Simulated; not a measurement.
# Quasiparticle gap of MoSTe/MoSTe (bilayer of trigonal-prismatic sheets), part 2 of 2

How far does one-shot GW move the HSE06 gap of MoSTe/MoSTe (bilayer of trigonal-prismatic sheets)?

HSE06, then G0W0 on it, plane waves, PAW. Known limits of the many-body steps: finite bands, screening cutoff and k mesh; no spin-orbit coupling in G0W0.

So far. Step 2 (HSE06 levels on the mesh and at listed points): Over mesh and listed points the gap is 0.977 eV, from k = Γ to k = (0.200, 0.200, 0.000). The least direct gap found is 1.969 eV, at k = (0.333, 0.333, 0.000). On the 6×6×1 mesh alone the same run gives 1.029 eV, so that mesh misses an edge of HSE06: 1.029 − 0.977 = +0.052 eV. The program's warnings for this run: metallic iterate.

In doubt: masses and optical values from hybrid runs of this build are listed as unsure (step 3), which bears on the screening that GW takes from such a start.

## (3) One-shot GW

G0W0 replaces the xc potential by a self-energy built once from the orbitals of the start. Levels are corrected in the window of bands that the input names, at points of the mesh.

This step: G0W0 on HSE06, plane waves, PAW; PAW set soft_1.

File input.yaml:

```yaml
crystal:
  lattice:
    - [3.3255730885, 0.0, 0.0]
    - [-1.6627865443, 2.8800307768, 0.0]
    - [0.0, 0.0, 43.7]
  atoms:
    - { symbol: Mo, position: [0.3333333333, 0.6666666667, 0.4264912392] }
    - { symbol: S, position: [0.6666666667, 0.3333333333, 0.460264441] }
    - { symbol: Te, position: [0.6666666667, 0.3333333333, 0.3827576964] }
    - { symbol: Mo, position: [0.3333333333, 0.6666666667, 0.5735087608] }
    - { symbol: S, position: [0.6666666667, 0.3333333333, 0.539735559] }
    - { symbol: Te, position: [0.6666666667, 0.3333333333, 0.6172423036] }
  periodic: [true, true, false]
kpoints:
  mp_grid: { grid: [6, 6, 1] }
hamiltonian:
  xc: hse06
  pseudopotentials: { kind: paw, paw: { folder: soft_1 } }
scf:
  occupations: { method: fixed }
gw:
  n_empty_bands: 286
  ecut_chi: 45
  qp_bands: [v2, c2]
  qp_kpoints: band_edges
  screening: { model: contour_deformation }
```

Launch:

```
$ dft run input.yaml --threads 8 --pin off --max-ram 17510MiB --backend cpu --events-out ev --progress --plain --runs-dir out
```

Numbers of over 12 decimals in the logs are rounded to 6 here.

The program printed:

```text
[...]
Crystal: 6 atoms, lattice volume = 418.548 Å³
Basis set: ecut = 420 eV, 8295 PW (Γ)
Bands: 44, of which v1, the nominal top of the filled ones, is band 36 counted from 1 (35 counted from 0)
Symmetry: 12 space group operations
[...]
k-points: 7 of 36 (time reversal used)
[...]
SCF iter  12: F=-25679.332576 eV  HF=-25679.332597 eV  |F-HF|=2.12e-5  |Δ(HF+E_count)|=   8.40e-6  Δρ=1.89e-5  dr2=2.22e-5  ethr=9.65e-8  ⟨swp⟩=3.6  Hψ=775  notcnv=0
SCF 1 stopped early in 12 iterations: F = -25679.332576 eV  dr2 = 2.22e-5
[...]
Frozen-core exchange: fock
SCF iter   1: F=—  HF=-25693.168968 eV  |F-HF|=—  |Δ(HF+E_count)|=         —  Δρ=6.23e-3  dr2=3.51e-1  ethr=3.08e-7  ⟨swp⟩=9.4  Hψ=1790  notcnv=0
[...]
SCF iter   7: F=-25693.122428 eV  HF=-25693.122429 eV  |F-HF|=8.22e-7  |Δ(HF+E_count)|=   2.38e-5  Δρ=5.00e-5  dr2=9.16e-6  ethr=2.58e-7  ⟨swp⟩=3.1  Hψ=713  notcnv=0
SCF 2 stopped early in 7 iterations: F = -25693.122428 eV  dr2 = 9.16e-6
hybrid outer 1: dexx = +1.799e-2 eV, tail = 7.47e-5 eV
[...]
Frozen-core exchange: fock
SCF iter   1: F=—  HF=-25693.122250 eV  |F-HF|=—  |Δ(HF+E_count)|=         —  Δρ=2.84e-5  dr2=6.67e-6  ethr=5.19e-7  ⟨swp⟩=3.6  Hψ=702  notcnv=0
[...]
SCF iter   5: F=-25693.122251 eV  HF=-25693.122251 eV  |F-HF|=5.78e-10  |Δ(HF+E_count)|=   2.08e-8  Δρ=4.72e-7  dr2=5.60e-9  ethr=1.68e-10  ⟨swp⟩=3.0  Hψ=763  notcnv=0
SCF 3 converged in 5 iterations: F = -25693.122251 eV  dr2 = 5.60e-9
[...]
NSCF: frozen V_eff on 7 k-points
Exchange-term sweep: 0 of 7 (spin, k) points
Exchange-term sweep: 1 of 7 (spin, k) points
Exchange-term sweep: 2 of 7 (spin, k) points
Exchange-term sweep: 3 of 7 (spin, k) points
Exchange-term sweep: 4 of 7 (spin, k) points
Exchange-term sweep: 5 of 7 (spin, k) points
Exchange-term sweep: 6 of 7 (spin, k) points
Exchange-term sweep: 7 of 7 (spin, k) points
G₀W₀ screening: q 1/7
[... further progress lines ...]
[...]
Free energy (F): -25693.122251 eV
Frozen-core exchange: fock
[...]
Internal energy: -25693.122251 eV  (E = F + TS)
E sigma→0 (E₀):  -25693.122251 eV
Fermi energy:    -4.168613 eV
[...]
--- Band table (eV; the first three rows and the last of 7) ---
  k-point 0: bands = [... 32 lower, -5.7932, -5.7932, -5.1888, -4.1686, -1.5105, -1.5105, -1.4091, -1.4091]
  k-point 1: bands = [... 32 lower, -6.0456, -6.0441, -5.3336, -4.6988, -2.2937, -2.1916, -1.7571, -1.5772]
  k-point 2: bands = [... 32 lower, -6.0023, -5.7329, -5.7219, -5.6165, -2.8868, -2.7801, -2.3208, -2.2837]
  k-point 6: bands = [... 32 lower, -7.3794, -6.9593, -5.0806, -5.0684, -3.0991, -3.0982, -2.1118, -1.9132]
  the weakly bound empty levels are not read free of the cell's end (exact_exchange)
  guard bands above this table: 4 of the run's 44 bands. The solve was not asked for them (output.publish_guard_bands: true or output.eigenvalues: true publishes all)
--- G₀W₀: contour deformation, 7 samples at zero and on the imaginary axis and 1 off it, 36 q-points, 286 empty bands' worth ---
  eigenvalues of the whole cell's RPA ε∞ on this k-mesh (on a slab, of 1 + 4πα/V) = 1.2517, 5.0600, 5.0600; static W/v taken at q = 0 is 0.346272
  gw.qp_kpoints: band_edges: 6 of 7 stored k-points solved, in 1 pass; an edge of the gap read off the rows below is read off those points alone
    valence top: of the k-points left out ik 3 came nearest to being solved in a further pass, in band 35 (counted from 1, as in the quasiparticle table): it holds the edge there only if its correction is more favourable than any solved in that band by at least 1.226 eV; those differ by 0.097 eV
    conduction bottom: of the k-points left out ik 3 came nearest to being solved in a further pass, in band 37 (counted from 1, as in the quasiparticle table): it holds the edge there only if its correction is more favourable than any solved in that band by at least 0.632 eV; those differ by 0.178 eV
    ik  band        ε_KS         Σx   Σc(E_QP)       V_xc       Z   E_QP_lin       E_QP  E_QP is
     0    35     -5.1888   -17.9306     1.1692   -17.1928  0.7419    -4.7608    -4.7573  root
     0    36     -4.1686   -18.8509     1.0374   -18.3247  0.7524    -3.6606    -3.6574  root
     0    37     -1.5105   -13.5456    -3.6036   -17.7806  0.7427    -0.8679    -0.8793  root
     0    38     -1.5105   -13.5456    -3.6036   -17.7806  0.7427    -0.8679    -0.8793  root
     1    35     -5.3336   -18.4343     1.3650   -17.5606  0.7406    -4.8470    -4.8423  root
     1    36     -4.6988   -18.8293     1.3012   -18.0538  0.7511    -4.1772    -4.1731  root
     1    37     -2.2937   -12.5774    -3.2722   -16.4347  0.7591    -1.6987    -1.7086  root
     1    38     -2.1916   -12.7743    -3.3096   -16.7071  0.7589    -1.5570    -1.5684  root
     2    35     -5.7219   -18.5090     1.4461   -17.5687  0.7553    -5.2205    -5.2160  root
     2    36     -5.6165   -18.4882     1.5746   -17.4250  0.7423    -5.1101    -5.1050  root
     2    37     -2.8868   -13.3343    -3.3881   -17.3473  0.7521    -2.2527    -2.2619  root
     2    38     -2.7801   -13.4520    -3.3999   -17.4926  0.7514    -2.1293    -2.1394  root
     4    35     -5.4375   -18.7914     1.4198   -17.9001  0.7443    -4.9142    -4.9090  root
     4    36     -5.1729   -18.8270     1.4367   -17.9212  0.7497    -4.6466    -4.6419  root
     4    37     -3.1391   -13.0840    -3.0980   -16.8095  0.7602    -2.5035    -2.5117  root
     4    38     -3.0097   -13.4601    -3.1409   -17.2700  0.7582    -2.3308    -2.3408  root
     5    35     -5.3345   -18.2074     1.0802   -17.6143  0.7476    -4.8514    -4.8474  root
     5    36     -5.2235   -18.4242     1.0856   -17.8453  0.7482    -4.7210    -4.7168  root
     5    37     -2.8444   -14.0400    -3.3393   -18.0400  0.7477    -2.1733    -2.1837  root
     5    38     -2.7522   -14.1604    -3.3625   -18.1947  0.7461    -2.0690    -2.0805  root
     6    35     -5.0806   -18.2236     0.6871   -18.0263  0.7475    -4.5943    -4.5908  root
     6    36     -5.0684   -18.2411     0.6789   -18.0559  0.7477    -4.5782    -4.5747  root
     6    37     -3.0991   -15.4374    -3.3105   -19.5115  0.7411    -2.3217    -2.3355  root
     6    38     -3.0982   -15.4446    -3.3082   -19.5165  0.7411    -2.3206    -2.3344  root
```

Elapsed: 5.9 min, on 8 threads of Arm Neoverse V1, shared host; peak memory 10 GiB.

This step gave:

- bands summed: 322
- plane waves in the screening matrix: 269
- q-points in the mesh: 36
- G0W0 gap over the corrected points: 1.146 eV
- k of the valence top: 0, 0, 0
- k of the conduction bottom: 0.1667, 0.1667, 0
- starting gap on the mesh: 1.030 eV
- Z at the valence top: 0.7524
- Z at the conduction bottom: 0.7602
- least direct G0W0 gap over the corrected points: 2.130 eV

Over 6 of 7 irreducible mesh points the G0W0 gap is 1.146 eV, from k = Γ to k = (0.167, 0.167, 0.000). The HSE06 gap of this run on the mesh is 1.030 eV. The two states that bound the G0W0 gap lie that far apart at the start, so the correction of the gap is 1.146 − 1.030 = +0.116 eV. The program's warnings for this run: metallic iterate.

Labels follow the order of the start: v1 is the top filled band, c1 the lowest empty one; levels that stay degenerate share a row, the window can cut a multiplet, doubted levels are not marked in this list, bands outside the window were not corrected, and the list may be a part of the corrected levels. Levels before and after the correction, in eV, zero at the valence-band top of each column:

```csv
,conduction bottom,valence top
HSE06,1.03,0.00
G0W0,1.15,0.00
```

```csv
,level,occupation,energy (eV)
HSE06,Γ v2,2,-1.020
HSE06,Γ v1,2,0.000
HSE06,Γ c1-c2,0,2.658
HSE06,(0.167 0.167 0) v2,2,-1.269
HSE06,(0.167 0.167 0) v1,2,-1.004
HSE06,(0.167 0.167 0) c1,0,1.030
HSE06,(0.167 0.167 0) c2,0,1.159
G0W0,Γ v2,2,-1.100
G0W0,Γ v1,2,0.000
G0W0,Γ c1-c2,0,2.778
G0W0,(0.167 0.167 0) v2,2,-1.252
G0W0,(0.167 0.167 0) v1,2,-0.984
G0W0,(0.167 0.167 0) c1,0,1.146
G0W0,(0.167 0.167 0) c2,0,1.317
```

The parts of the quasiparticle energy for the two states that bound the G0W0 gap, in eV on the run's own scale (QP = start + Σx + Σc − Vxc, with Σc at the quasiparticle energy):

```csv
edge,k,band,start,Σx,Σc,Vxc,Z,QP
valence top,Γ,36,−4.169,−18.851,1.037,−18.325,0.752,−3.657
conduction bottom,"(0.167, 0.167, 0.000)",37,−3.139,−13.084,−3.098,−16.809,0.760,−2.512
```

For a hybrid start, Vxc holds its share of exact exchange.

## (4) The runs together

Each gap is the least one over the points named; times are wall times on shared hosts, not benchmarks. A G0W0 time includes the run's own self-consistent start. Runs with listed points see these and the mesh alone, so an edge that moves elsewhere is missed.

```csv
level,mesh,"files, cutoff","bands summed, screening",points,gap (eV),valence top,conduction bottom,least direct gap (eV),time
HSE06,6×6×1,"soft_1 PAW, 420 eV",-,mesh and listed points,0.977,Γ,"(0.200, 0.200, 0.000)",1.969,88 s
G0W0@HSE06,6×6×1,"soft_1 PAW, 420 eV","322, 45 eV",6 of 7 irreducible mesh points,1.146,Γ,"(0.167, 0.167, 0.000)",2.130,5.9 min
```

## (5) What came out

```
HSE06 gap over mesh and listed points              : 0.977 eV, from k = Γ to k = (0.200, 0.200, 0.000)
G0W0@HSE06 gap over 6 of 7 irreducible mesh points : 1.146 eV, from k = Γ to k = (0.167, 0.167, 0.000)
GW settings                                        : 6×6×1 mesh, 286 empty bands, screening to 45 eV, PAW set soft_1 files
known limits                                       : finite bands, screening cutoff and k mesh; no spin-orbit coupling in G0W0
```

Over 6 of 7 irreducible mesh points the G0W0 gap is 1.146 eV, from k = Γ to k = (0.167, 0.167, 0.000). The HSE06 gap of this run on the mesh is 1.030 eV. The two states that bound the G0W0 gap lie that far apart at the start, so the correction of the gap is 1.146 − 1.030 = +0.116 eV. The valence state moves by −3.657 − (−4.169) = +0.512 eV and the conduction state by −2.512 − (−3.139) = +0.627 eV, on the run's own scale; how far single levels stand from their limit in bands is not shown. Over mesh and listed points, HSE06 puts the conduction bottom at k = (0.200, 0.200, 0.000), where no G0W0 correction was computed. The G0W0 gap over the whole zone is therefore not known from this run; at its settings it can only be equal to or under the 1.146 eV found, and no correction is carried over from another point. For the start itself the gap is 0.977 eV over mesh and listed points and 1.030 eV on the mesh of the G0W0 run. No second run with other bands and screening cutoff is shown, so the distance to the basis limit is not known. On another start, G0W0@PBE runs of this series (6×6×1 mesh, soft_1 PAW; not shown as steps) give 0.941 eV with 285 bands and 41 eV and 0.986 eV with 653 bands and 75 eV. G0W0 on other starts in this series, not shown as steps and not all at these settings: 0.941 eV on PBE (6×6×1, soft_1 PAW, 285 bands, 41 eV). Two runs of this series at another level, not shown as steps, test spin-orbit coupling. PBE+SOC against PBE: 0.523 − 0.523 = +0.000 eV, with the same mesh, set of files (read in its fully relativistic form for the spin-orbit run) and cutoff, and both edges at the same k points. The spin-orbit run sees mesh and listed points alone, so its gap is an upper bound: the coupling can move an edge off these points, the more so as this crystal has no centre of inversion, and the change over the zone, its sign included where it is small, is not known. What spin-orbit coupling does to the G0W0 levels was not computed, so no sum with the G0W0 gap is formed. For the G0W0 step: the program's warnings for this run: metallic iterate. The G0W0 runs are scalar-relativistic. No pair of G0W0 runs that differ in the mesh alone is shown (6×6×1 is a supercell whose nearest images lie 20 Å apart), so the error from the mesh is not known here. G0W0 is shown with one set of atomic data (soft_1 PAW), so the error from the files is not known here.

[Paths, hosts, dates, memory and timing lines, banners, echoed tables and standing remarks are left out of the program output.]

[Logs are printed without paths, hosts, clocks, repeated set-up lines and the standing remarks that a program may print on its own settings, such as how far it seeks lower states.]

[Runs of the session that timed out or met a known fault of the program may be left out.]

[Cells called generated may have been cut or substituted from an entry of the Crystallography Open Database or the Materials Project.]

[Hosts, paths, dates, database ids (printed as entryN), source tags and the programs' standing remarks are cut or masked in the printed files.]
